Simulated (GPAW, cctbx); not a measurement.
## What do these deviations say about the bonding?

NbRu3, Pm-3m (no. 221), a = 3.8898 Å, b = 3.8898 Å, c = 3.8898 Å, α = 90.00°, β = 90.00°, γ = 90.00°.

```
atom  mult.  x    y    z
 Ru1      3  0  1/2  1/2
 Nb1      1  0    0    0
```

The structure was built from the Cu3Au structure type, with a starting volume within about 10 % of a database entry's, and then relaxed; it need not be the stable form.

Absolute values of the static structure factors of the conventional cell from DFT (PBE, GPAW) against free spherical atoms, in electrons:

| hkl | d (Å) | free atoms | crystal |
| --- | --- | --- | --- |
| 010 | 3.890 | 3.12 | 3.20 |
| 011 | 2.751 | 2.87 | 2.99 |
| 111 | 2.246 | 132.51 | 131.70 |
| 020 | 1.945 | 125.45 | 124.69 |
| 021 | 1.740 | 2.22 | 2.20 |
| 121 | 1.588 | 2.07 | 1.92 |
| 022 | 1.375 | 106.76 | 106.88 |
| 122 | 1.297 | 1.74 | 1.63 |
| 030 | 1.297 | 1.74 | 1.57 |
| 031 | 1.230 | 1.66 | 1.65 |

**Question.** Which way does charge move, and which reflections show it best?

Project each element's phase sum on the total phase. |F| rises if density moves to atoms that scatter in phase and falls if it moves to atoms that scatter against it; the rule is for low angles, since changes of shape take over beyond. Where all elements are in phase the terms compete, and the compactness of the donor's and the acceptor's density matters too.

| hkl | Ru in phase | Nb in phase | change (e) | (%) |
| --- | --- | --- | --- | --- |
| 010 | +1.0 | -1.0 | +0.07 | +2.3 |
| 011 | +1.0 | -1.0 | +0.12 | +4.4 |
| 111 | +3.0 | +1.0 | -0.81 | -0.6 |
| 020 | +3.0 | +1.0 | -0.76 | -0.6 |
| 021 | +1.0 | -1.0 | -0.02 | -0.9 |
| 121 | +1.0 | -1.0 | -0.15 | -7.5 |
| 022 | +3.0 | +1.0 | +0.12 | +0.1 |
| 122 | +1.0 | -1.0 | -0.11 | -6.1 |

Low-angle reflections that set elements apart and change by more than 0.05 e: 010 and 011 (021 hardly moves and tells little). The signs fit a gain of density on Ru and a loss on Nb. The best witness is 011, +4.4 %, where Ru enters with +1.0. The real-space density agrees: Voronoi charges Ru -0.08, Nb +0.25 e. The shortest bond, Ru–Ru, has Δρ = +0.05 e/Å³ at its midpoint.

Measured cost of the runs behind these results (NbRu3), on shared hosts:

| program | run | level | atoms | k-mesh | cutoff | hardware | wall time |
| --- | --- | --- | --- | --- | --- | --- | --- |
| GPAW | relaxation | PBE | 4 | 5×5×5 | 570 eV | 4 MPI ranks of Arm Neoverse N1 | 40 s |
| GPAW | SCF and density | PBE | 4 | 6×6×6 | 450 eV | 4 MPI ranks of Arm Neoverse N1 | 17 s |
| cctbx | structure factors | – | – | – | – | 1 thread of Arm Neoverse N1 | 0.43 s |

Each time is that of one step. Some steps read the files of earlier runs, which need not all be listed here.

[Outputs are excerpts: Python notices, other lines and further rows are left out; steps that failed or that the build refused (PBEsol, TPSS) are not shown.]

[Logs are printed without paths, hosts, clocks, repeated set-up lines and the standing remarks that a program may print on its own settings, such as how far it seeks lower states.]
